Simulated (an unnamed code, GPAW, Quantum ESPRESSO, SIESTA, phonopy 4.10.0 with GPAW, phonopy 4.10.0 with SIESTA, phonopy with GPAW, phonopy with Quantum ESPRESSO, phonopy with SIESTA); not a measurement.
# CaPbS3 (Pm-3m): modes at Γ in several programs, part 2 of 2

Is this structure of CaPbS3 (Pm-3m) stable at the zone centre, and do the programs agree?

Quantum ESPRESSO 7.5; DFT LDA, scalar-relativistic, plane waves, PseudoDojo norm-conserving pseudopotentials (first level; the others are named where they enter).

So far, highest optical zone-centre mode (no LO-TO term) (cm⁻¹): step 5 (from forces to phonons, Quantum ESPRESSO LDA (own cell)) 363.

The structure was built from a prototype and need not be the compound's stable phase.

## 7. From forces to phonons, SIESTA LDA SZP

Level of this step: DFT LDA, numerical atomic orbitals (SZP), PseudoDojo norm-conserving pseudopotentials converted to PSML (phonopy 4.10.0 with SIESTA).

Input file phonons.py:

```python
import numpy as np
import phonopy

ph = phonopy.load('phonopy_disp.yaml', produce_fc=False, is_nac=False)
f = np.load('forces.npy')
ph.forces = f - f.mean(axis=1, keepdims=True)
ph.produce_force_constants()
ph.symmetrize_force_constants()
ph.run_qpoints([[0, 0, 0]])
print('THz', np.round(ph.qpoints.frequencies[0], 3))
ph.set_irreps([0, 0, 0], degeneracy_tolerance=0.05)
ph.show_irreps()
```

Command:

```sh
$ python phonons.py
```

The log of the run:

```text
THz [-4.302 -4.302 -4.302 -4.162 -4.162 -4.162 -1.036 -1.036 -1.036 -0.
  0.     0.    11.742 11.742 11.742]

-------------------------------
  Irreducible representations
-------------------------------
q-point: [0. 0. 0.]
Point group: m-3m
Point group at q-point: m-3m

Original rotation matrices:

     1         2         3         4         5         6
 --------  --------  --------  --------  --------  --------
  1  0  0  -1  0  0   0 -1  0   0  1  0  -1  0  0   1  0  0
  0  1  0   0 -1  0   1  0  0  -1  0  0   0 -1  0   0  1  0
  0  0  1   0  0 -1   0  0  1   0  0 -1   0  0  1   0  0 -1

     7         8         9        10        11        12
 --------  --------  --------  --------  --------  --------
  0  1  0   0 -1  0   1  0  0  -1  0  0   0 -1  0   0  1  0
 -1  0  0   1  0  0   0 -1  0   0  1  0  -1  0  0   1  0  0
  0  0  1   0  0 -1   0  0 -1   0  0  1   0  0 -1   0  0  1

    13        14        15        16        17        18
 --------  --------  --------  --------  --------  --------
 -1  0  0   1  0  0   0  1  0   0 -1  0   0  0  1   0  0 -1
  0  1  0   0 -1  0   1  0  0  -1  0  0   1  0  0  -1  0  0
  0  0 -1   0  0  1   0  0 -1   0  0  1   0  1  0   0 -1  0

    19        20        21        22        23        24
 --------  --------  --------  --------  --------  --------
  0  0  1   0  0 -1   0  0  1   0  0 -1   0  0  1   0  0 -1
  0 -1  0   0  1  0  -1  0  0   1  0  0   0  1  0   0 -1  0
  1  0  0  -1  0  0   0 -1  0   0  1  0  -1  0  0   1  0  0

    25        26        27        28        29        30
 --------  --------  --------  --------  --------  --------
  0  0 -1   0  0  1   0  0 -1   0  0  1   0  0 -1   0  0  1
  1  0  0  -1  0  0   0 -1  0   0  1  0  -1  0  0   1  0  0
  0 -1  0   0  1  0  -1  0  0   1  0  0   0  1  0   0 -1  0

    31        32        33        34        35        36
 --------  --------  --------  --------  --------  --------
  0  0 -1   0  0  1   0  1  0   0 -1  0   1  0  0  -1  0  0
[...]
37        38        39        40        41        42
 --------  --------  --------  --------  --------  --------
[...]
43        44        45        46        47        48
 --------  --------  --------  --------  --------  --------
[...]
Transformation matrix:

 1.000  0.000  0.000
 0.000  1.000  0.000
 0.000  0.000  1.000

Rotation matrices after transformation matrix:

     E         i        C4        S4       C4^2       sgh
 --------  --------  --------  --------  --------  --------
[...]
C4        S4       C4^2       sgh       C2        sgd
 --------  --------  --------  --------  --------  --------
[...]
C4^2       sgh       C2        sgd       C3        S6
 --------  --------  --------  --------  --------  --------
[...]
C2        sgd       C3        S6        C4        S4
 --------  --------  --------  --------  --------  --------
[...]
C3        S6        C2        sgd       C3        S6
 --------  --------  --------  --------  --------  --------
[...]
C4        S4        C3        S6        C4        S4
 --------  --------  --------  --------  --------  --------
[...]
0  1  0   0 -1  0   0  0  1   0  0 -1   0  0  1   0  0 -1
  1  0  0  -1  0  0   1  0  0  -1  0  0   0 -1  0   0  1  0

    C3        S6        C2        sgd       C3        S6
 --------  --------  --------  --------  --------  --------
  0 -1  0   0  1  0  -1  0  0   1  0  0   0 -1  0   0  1  0
  0  0  1   0  0 -1   0  0  1   0  0 -1   0  0 -1   0  0  1
 -1  0  0   1  0  0   0  1  0   0 -1  0   1  0  0  -1  0  0

    C2        sgd       C3        S6        C4        S4
 --------  --------  --------  --------  --------  --------
 -1  0  0   1  0  0   0  1  0   0 -1  0   1  0  0  -1  0  0
  0  0 -1   0  0  1   0  0 -1   0  0  1   0  0 -1   0  0  1
  0 -1  0   0  1  0  -1  0  0   1  0  0   0  1  0   0 -1  0

Character table:

  1 (  -4.302): T2u
    ( 3,   0.0) ( 3, 180.0) ( 1, 180.0) ( 1,   0.0) ( 1, 180.0) ( 1,   0.0)
    ( 1, 180.0) ( 1,   0.0) ( 1, 180.0) ( 1,   0.0) ( 1,   0.0) ( 1, 180.0)
    ( 1, 180.0) ( 1,   0.0) ( 1,   0.0) ( 1, 180.0) ( 0,   0.0) ( 0,   0.0)
    ( 1,   0.0) ( 1, 180.0) ( 0,   0.0) ( 0,   0.0) ( 1, 180.0) ( 1,   0.0)
    ( 0,   0.0) ( 0,   0.0) ( 1,   0.0) ( 1, 180.0) ( 0,   0.0) ( 0,   0.0)
    ( 1, 180.0) ( 1,   0.0) ( 0,   0.0) ( 0,   0.0) ( 1, 180.0) ( 1,   0.0)
    ( 0,   0.0) ( 0,   0.0) ( 1,   0.0) ( 1, 180.0) ( 0,   0.0) ( 0,   0.0)
    ( 1,   0.0) ( 1, 180.0) ( 0,   0.0) ( 0,   0.0) ( 1, 180.0) ( 1,   0.0)

  4 (  -4.162): T1u
    ( 3,   0.0) ( 3, 180.0) ( 1,   0.0) ( 1, 180.0) ( 1, 180.0) ( 1,   0.0)
    ( 1,   0.0) ( 1, 180.0) ( 1, 180.0) ( 1,   0.0) ( 1, 180.0) ( 1,   0.0)
    ( 1, 180.0) ( 1,   0.0) ( 1, 180.0) ( 1,   0.0) ( 0,   0.0) ( 0,   0.0)
    ( 1, 180.0) ( 1,   0.0) ( 0,   0.0) ( 0,   0.0) ( 1,   0.0) ( 1, 180.0)
    ( 0,   0.0) ( 0,   0.0) ( 1, 180.0) ( 1,   0.0) ( 0,   0.0) ( 0,   0.0)
    ( 1,   0.0) ( 1, 180.0) ( 0,   0.0) ( 0,   0.0) ( 1,   0.0) ( 1, 180.0)
    ( 0,   0.0) ( 0,   0.0) ( 1, 180.0) ( 1,   0.0) ( 0,   0.0) ( 0,   0.0)
    ( 1, 180.0) ( 1,   0.0) ( 0,   0.0) ( 0,   0.0) ( 1,   0.0) ( 1, 180.0)

  7 (  -1.036): T1u
[...]
10 (  -0.000): T1u
[...]
13 (  11.742): T1u
    ( 3,   0.0) ( 3, 180.0) ( 1,   0.0) ( 1, 180.0) ( 1, 180.0) ( 1,   0.0)
    ( 1,   0.0) ( 1, 180.0) ( 1, 180.0) ( 1,   0.0) ( 1, 180.0) ( 1,   0.0)
    ( 1, 180.0) ( 1,   0.0) ( 1, 180.0) ( 1,   0.0) ( 0,   0.0) ( 0,   0.0)
    ( 1, 180.0) ( 1,   0.0) ( 0,   0.0) ( 0,   0.0) ( 1,   0.0) ( 1, 180.0)
    ( 0,   0.0) ( 0,   0.0) ( 1, 180.0) ( 1,   0.0) ( 0,   0.0) ( 0,   0.0)
    ( 1,   0.0) ( 1, 180.0) ( 0,   0.0) ( 0,   0.0) ( 1,   0.0) ( 1, 180.0)
    ( 0,   0.0) ( 0,   0.0) ( 1, 180.0) ( 1,   0.0) ( 0,   0.0) ( 0,   0.0)
    ( 1, 180.0) ( 1,   0.0) ( 0,   0.0) ( 0,   0.0) ( 1,   0.0) ( 1, 180.0)
```

Numbers from this step:

| Quantity | Value |
| --- | --- |
| highest optical zone-centre mode (no LO-TO term) | 391.7 cm⁻¹ |
| lowest optical zone-centre mode | -143.5 cm⁻¹ |

No LO-TO term; unit eigenvectors of the mass-weighted matrix. The modes at Γ (shares of kinetic energy by element, %) (negative means imaginary):

```
mode  frequency (cm⁻¹)  symmetry  Ca %  Pb %  S %
   1            -143.5       T2u     0     0  100
   2            -143.5       T2u     0     0  100
   3            -143.5       T2u     0     0  100
   4            -138.8       T1u    24     6   69
   5            -138.8       T1u    24     6   69
   6            -138.8       T1u    24     6   69
   7             -34.6       T1u    64    24   12
   8             -34.6       T1u    64    24   12
   9             -34.6       T1u    64    24   12
  10               0.0       T1u    12    60   28
  11               0.0       T1u    12    60   28
  12               0.0       T1u    12    60   28
  13             391.7       T1u     0     9   91
  14             391.7       T1u     0     9   91
  15             391.7       T1u     0     9   91
```

The highest optical mode goes from 363 cm⁻¹ in the first level to 392 cm⁻¹ in the same cell.

## 8. Side by side: Quantum ESPRESSO LDA PseudoDojo 60 (own cell) and SIESTA LDA SZP

Both runs label their modes, so like is set beside like.

Numbers from this step:

```
root-mean-square difference : 38.69 cm⁻¹
largest difference          : 65.3 cm⁻¹
```

Optical modes, paired by symmetry label. Frequencies side by side, by row:

```
q (reciprocal lattice)  mode  Quantum ESPRESSO LDA PseudoDojo 60 (own cell) (cm⁻¹)  SIESTA LDA SZP (cm⁻¹)
                 0 0 0     1                                                -153.6                 -138.8
                 0 0 0     2                                                -153.6                 -138.8
                 0 0 0     3                                                -153.6                 -138.8
                 0 0 0     4                                                -117.8                 -143.5
                 0 0 0     5                                                -117.8                 -143.5
                 0 0 0     6                                                -117.8                 -143.5
                 0 0 0    10                                                 30.74                 -34.56
                 0 0 0    11                                                 30.74                 -34.56
                 0 0 0    12                                                 30.74                 -34.56
                 0 0 0    13                                                 362.6                  391.7
                 0 0 0    14                                                 362.6                  391.7
                 0 0 0    15                                                 362.6                  391.7
```

The largest difference on the solved modes is 65.3 cm⁻¹, 18 % of the first level's highest frequency, on a mode that goes from 31 to 35i cm⁻¹.

## 9. Forces on displaced atoms, GPAW LDA dzp

Atomic orbitals (dzp) on a grid make a smaller and less complete basis than plane waves.

This step: DFT LDA, scalar-relativistic, numerical atomic orbitals (dzp), GPAW PAW setups (GPAW 26.7.0).

Input file forces.py:

```python
import os
import numpy as np
from ase.io import read, write
from gpaw import GPAW, FermiDirac
from glob import glob
from ase.parallel import parprint, world

def calculator(label):
    return GPAW(mode='lcao', basis='dzp', h=0.14, xc='LDA', kpts={'size': (8, 8, 8), 'gamma': True},
                occupations=FermiDirac(0.1), convergence={'density': 1e-7}, maxiter=200, txt=label + '.txt')

forces = []
for name in sorted(glob('POSCAR-*')):
    atoms = read(name, format='vasp')
    atoms.calc = calculator(name.replace('POSCAR', 'disp'))
    forces.append(atoms.get_forces())
    parprint(name, 'energy', round(atoms.get_potential_energy(), 6), 'eV  largest force', round(float(abs(forces[-1]).max()), 5), 'eV/A', flush=True)
if world.rank == 0:
    np.save('forces.npy', np.array(forces))
```

Input file POSCAR:

```
Ca Pb S 
 1.0000000000000000
     5.0531538000000005    0.0000000000000000    0.0000000000000000
     0.0000000000000000    5.0531538000000005    0.0000000000000000
     0.0000000000000000    0.0000000000000000    5.0531538000000005
 Ca  Pb  S  
   1   1   3
Direct
  0.0000000000000000  0.0000000000000000  0.0000000000000000
  0.5000000000000000  0.5000000000000000  0.5000000000000000
  0.5000000000000000  0.5000000000000000  0.0000000000000000
  0.5000000000000000  0.0000000000000000  0.5000000000000000
  0.0000000000000000  0.5000000000000000  0.5000000000000000
```

Input file displace.py:

```python
import phonopy
from phonopy.interface.calculator import read_crystal_structure, write_supercells_with_displacements

cell, info = read_crystal_structure('POSCAR', interface_mode='vasp')
ph = phonopy.Phonopy(cell, supercell_matrix=[1, 1, 1], primitive_matrix='P')
ph.generate_displacements(distance=0.01)
write_supercells_with_displacements('vasp', ph.supercell, ph.supercells_with_displacements)
ph.save('phonopy_disp.yaml')
print(len(ph.supercells_with_displacements), 'displaced supercells of', len(ph.supercell), 'atoms')
```

Command:

```sh
$ python displace.py
$ mpirun -n 4 gpaw python forces.py
```

The log of the run:

```text
POSCAR-001 energy -21.491859 eV  largest force 0.01393 eV/A
POSCAR-002 energy -21.491391 eV  largest force 0.11197 eV/A
POSCAR-003 energy -21.491451 eV  largest force 0.09868 eV/A
```

Numbers from this step:

* net force left over, by displaced cell: 0.00231, 0.00132, 0.00513 eV/Å

The largest force components lie between 0.014 and 0.11 eV/Å. The forces don't sum to zero: up to 0.0051 eV/Å is left over, a ripple of the grid that the frequencies inherit.

## 10. Force constants by phonopy, GPAW LDA dzp

phonons.py is that of step 7.

Command:

```sh
$ python phonons.py
```

The log of the run:

```text
THz [-4.849 -4.849 -4.849 -4.499 -4.499 -4.499 -1.048 -1.048 -1.048 -0.
 -0.     0.    10.95  10.95  10.95 ]

-------------------------------
  Irreducible representations
-------------------------------
q-point: [0. 0. 0.]
Point group: m-3m
Point group at q-point: m-3m

Original rotation matrices:

     1         2         3         4         5         6
 --------  --------  --------  --------  --------  --------
  1  0  0  -1  0  0   0 -1  0   0  1  0  -1  0  0   1  0  0
  0  1  0   0 -1  0   1  0  0  -1  0  0   0 -1  0   0  1  0
  0  0  1   0  0 -1   0  0  1   0  0 -1   0  0  1   0  0 -1

     7         8         9        10        11        12
 --------  --------  --------  --------  --------  --------
[...]
13        14        15        16        17        18
 --------  --------  --------  --------  --------  --------
[...]
37        38        39        40        41        42
[...]
43        44        45        46        47        48
[...]
Transformation matrix:

 1.000  0.000  0.000
 0.000  1.000  0.000
[...]
C2        sgd       C3        S6        C4        S4
[...]
C3        S6        C2        sgd       C3        S6
[...]
C4        S4        C3        S6        C4        S4
[...]
C3        S6        C2        sgd       C3        S6
 --------  --------  --------  --------  --------  --------
[...]
C2        sgd       C3        S6        C4        S4
 --------  --------  --------  --------  --------  --------
[...]
0  0 -1   0  0  1   0  0 -1   0  0  1   0  0 -1   0  0  1
  0 -1  0   0  1  0  -1  0  0   1  0  0   0  1  0   0 -1  0

Character table:

  1 (  -4.849): T1u
    ( 3,   0.0) ( 3, 180.0) ( 1,   0.0) ( 1, 180.0) ( 1, 180.0) ( 1,   0.0)
    ( 1,   0.0) ( 1, 180.0) ( 1, 180.0) ( 1,   0.0) ( 1, 180.0) ( 1,   0.0)
    ( 1, 180.0) ( 1,   0.0) ( 1, 180.0) ( 1,   0.0) ( 0,   0.0) ( 0,   0.0)
[...]
4 (  -4.499): T2u
[...]
7 (  -1.048): T1u
[...]
10 (  -0.000): T1u
[...]
13 (  10.950): T1u
[...]
( 0,   0.0) ( 0,   0.0) ( 1, 180.0) ( 1,   0.0) ( 0,   0.0) ( 0,   0.0)
    ( 1, 180.0) ( 1,   0.0) ( 0,   0.0) ( 0,   0.0) ( 1,   0.0) ( 1, 180.0)
```

Numbers from this step:

* highest optical zone-centre mode (no LO-TO term): 365.2 cm⁻¹
* lowest optical zone-centre mode: -161.7 cm⁻¹

No LO-TO term; unit eigenvectors of the mass-weighted matrix. Modes at Γ, with each element's share of the kinetic energy (negative means imaginary):

```
mode  frequency (cm⁻¹)  symmetry  Ca %  Pb %  S %
   1            -161.7       T1u    38     3   59
   2            -161.7       T1u    38     3   59
   3            -161.7       T1u    38     3   59
   4            -150.1       T2u     0     0  100
   5            -150.1       T2u     0     0  100
   6            -150.1       T2u     0     0  100
   7             -35.0       T1u    50    28   22
   8             -35.0       T1u    50    28   22
   9             -35.0       T1u    50    28   22
  10               0.0       T1u    12    60   28
  11               0.0       T1u    12    60   28
  12               0.0       T1u    12    60   28
  13             365.2       T1u     0     9   91
  14             365.2       T1u     0     9   91
  15             365.2       T1u     0     9   91
```

The highest optical mode goes from 362.6 cm⁻¹ in the first level to 365.2 cm⁻¹ in the same cell.

## 11. Side by side: Quantum ESPRESSO LDA PseudoDojo 60 (own cell) and GPAW LDA dzp

Numbers from this step:

```yaml
root_mean_square_difference: 36.84 cm⁻¹
largest_difference: 65.7 cm⁻¹
```

Optical modes, paired by symmetry label. Frequencies side by side, by row:

```
q (reciprocal lattice)  mode  Quantum ESPRESSO LDA PseudoDojo 60 (own cell) (cm⁻¹)  GPAW LDA dzp (cm⁻¹)
                 0 0 0     1                                                -153.6               -161.7
                 0 0 0     2                                                -153.6               -161.7
                 0 0 0     3                                                -153.6               -161.7
                 0 0 0     4                                                -117.8               -150.1
                 0 0 0     5                                                -117.8               -150.1
                 0 0 0     6                                                -117.8               -150.1
                 0 0 0    10                                                 30.74               -34.96
                 0 0 0    11                                                 30.74               -34.96
                 0 0 0    12                                                 30.74               -34.96
                 0 0 0    13                                                 362.6                365.2
                 0 0 0    14                                                 362.6                365.2
                 0 0 0    15                                                 362.6                365.2
```

The largest difference on the solved modes is 65.7 cm⁻¹, 18 % of the first level's highest frequency, on a mode that goes from 31 to 35i cm⁻¹.

## 12. The ladder

Results are set side by side.

Optical modes at the zone centre, no LO-TO term. Levels:

```
                                        level  volume (Å³/atom)  highest (cm⁻¹)  median (cm⁻¹)  lowest optical (cm⁻¹)  imaginary modes
Quantum ESPRESSO LDA PseudoDojo 60 (own cell)             25.81           362.6          -43.6                 -153.6                6
                               SIESTA LDA SZP             25.81           391.7          -86.7                 -143.5                9
                                 GPAW LDA dzp             25.81           365.2          -92.5                 -161.7                9
```

The highest mode spans 362.6 to 391.7 cm⁻¹ over the rows.

## 13. Outcome

- space group after relaxation: Pm-3m
- highest and lowest optical mode, Quantum ESPRESSO LDA PseudoDojo 60 (own cell): 363 and -154 cm⁻¹
- highest and lowest optical mode, SIESTA LDA SZP: 392 and -144 cm⁻¹
- highest and lowest optical mode, GPAW LDA dzp: 365 and -162 cm⁻¹
- highest optical zone-centre mode (no LO-TO term) (first level): 362.6 cm⁻¹

With Quantum ESPRESSO LDA the optical modes of CaPbS3 at the zone centre run from 154i to 363 cm⁻¹, so the structure is a saddle point at this level. In the first level's cell, GPAW LDA dzp misses Quantum ESPRESSO LDA PseudoDojo 60 by 10 %, and SIESTA LDA SZP, the farthest, misses it by 11 % of its highest frequency (root mean square). SIESTA LDA SZP and GPAW LDA dzp stand 4.9 % apart by the same measure, nearer to each other than either is to the first. Imaginary modes count as negative numbers here; near zero a small change of the force constants moves a frequency far, so these shares overstate differences in soft modes and another measure could rank the levels otherwise. The forces of GPAW LDA dzp don't sum to zero, a ripple of the grid, which takes part in the differences above. Every level has imaginary modes at the zone centre, so this structure is a saddle point. These are harmonic frequencies at zero temperature: anharmonic shifts and linewidths and thermal expansion are left out. Spin-orbit coupling is left out, which can matter for the heavy elements here. The functional closes or nearly closes the gap here, so the crystal was run with smearing as for a metal, whatever it is in nature. The unnamed code's run uses PAW files made for PBE under another functional. The structure is a hypothetical one, built on a prototype. The electrons are smeared by 0.1 eV in the forces, which acts like an electron temperature; in a metal or semimetal, modes can move by several per cent with it and with the k mesh.

[Host names and launcher messages were left out of these logs when they were recorded.]

[Logs are printed without paths, hosts, clocks, repeated set-up lines and the standing remarks that a program may print on its own settings, such as how far it seeks lower states.]

[Hosts, paths, dates, database ids (printed as entryN), source tags and the programs' standing remarks are cut or masked in the printed files.]
